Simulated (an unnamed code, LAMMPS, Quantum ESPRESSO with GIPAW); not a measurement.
# Al4B6Ca2Na4O19: predicting 43Ca parameters site by site

The model is an aluminoborate glass of 35 atoms, Al4B6Ca2Na4O19, relaxed by DFT.

| atom | surroundings | mean bond (Å) |
| --- | --- | --- |
| Ca11 | Ca[7] | 2.471 |
| Ca12 | Ca[5] | 2.406 |

**Question.** What NMR parameters does DFT with PBE give for these sites (GIPAW shieldings, PAW field gradients)?

σ_iso is given with the printed shape term taken off. C_Q is for 43Ca.

| atom | σ_iso (ppm) | span (ppm) | C_Q (MHz) | η_Q |
| --- | --- | --- | --- | --- |
| Ca11 | 1061 | 151 | 5.17 | 0.56 |
| Ca12 | 1059 | 144 | 2.53 | 0.99 |

The shares of structural units belong to this one small cell, cooled at 20 K/ps, and are not those of a real glass; strain and the lack of motion tend to raise C_Q of tetrahedral and modifier sites. The cell's shape was held, which leaves principal stresses that differ by up to 5.6 GPa. The response used a single k-point, (¼, ¼, ¼). In tests on three oxide cells of about 25 atoms that left errors of 1 to 3.5 ppm on Si and Al, under 1 ppm on B, Li and H and 5 to 12 ppm on O (r.m.s., against a shifted 2×2×2 mesh); other nuclei were not tested. Spans missed by up to 10 ppm on Si and Al and by tens of ppm on O, so none are given for anions.

Simulated data, not a measurement (program: the unnamed code and Quantum ESPRESSO with GIPAW).

Wall times in the study that this comes from, which may hold more runs than are used here (PBE, Na4Ca2Al4B6O19, 35 atoms), on shared hosts:

| program | run | k-mesh | cutoff | hardware | wall time |
| --- | --- | --- | --- | --- | --- |
| unnamed code | SCF and fields at the nuclei | 2×2×2 | 420 eV | 2 threads of Intel Xeon at 2.30GHz | 17 s |

Each time is that of one step. Some steps read the files of earlier runs, which need not all be listed here.

[Hosts, paths, dates, database ids (printed as entryN), source tags and the programs' standing remarks are cut or masked in the printed files.]

[Where a shifted k mesh is named, it is that of the shielding runs; field gradients and relaxations by the unnamed code can have run on the unshifted mesh.]

[This study's Quantum ESPRESSO runs used a patched development version (8.0dev).]
